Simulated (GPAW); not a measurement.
```
! title: 1T-GeSe2 monolayer: simulated STM images
! method: GPAW, PAW setups; slab in vacuum (and 1 further level or step)
! program: GPAW 26.7.0
! settings of one run: mode pw, cutoff 400 eV, PBE, k mesh (12, 12), fermi-dirac smearing, smearing width 0.05 eV, nbands 200, dipole on, probe 6.8 Å, height 3 Å, vac 9 Å, STM (-1, 1) V
! cost: 2 runs, 8.2 min in all on 1 thread of Arm Neoverse V1, shared host (the runs of this entry)
! notes: The layer’s cell and atoms come from the relaxation; spin-orbit coupling and temperature are left out.
! work function, both faces: 5.61 eV
! dipole along the normal: 8.1e-4 e Å, near the numerical noise
! corrugation at -1 V: 0.614 Å
! corrugation at 1 V: 0.400 Å
CELL_PARAMETERS angstrom
3.62441 0.00000 0.00000
-1.81220 3.13883 0.00000
0.00000 0.00000 21.03460
ATOMIC_POSITIONS crystal
Se 0.66667 0.33333 0.42787
Ge 0.00000 0.00000 0.50000
Se 0.33333 0.66667 0.57213
```

[Logs are printed without paths, hosts, clocks, repeated set-up lines and the standing remarks that a program may print on its own settings, such as how far it seeks lower states.]

[Hosts, paths, dates, database ids (printed as entryN), source tags and the programs' standing remarks are cut or masked in the printed files.]
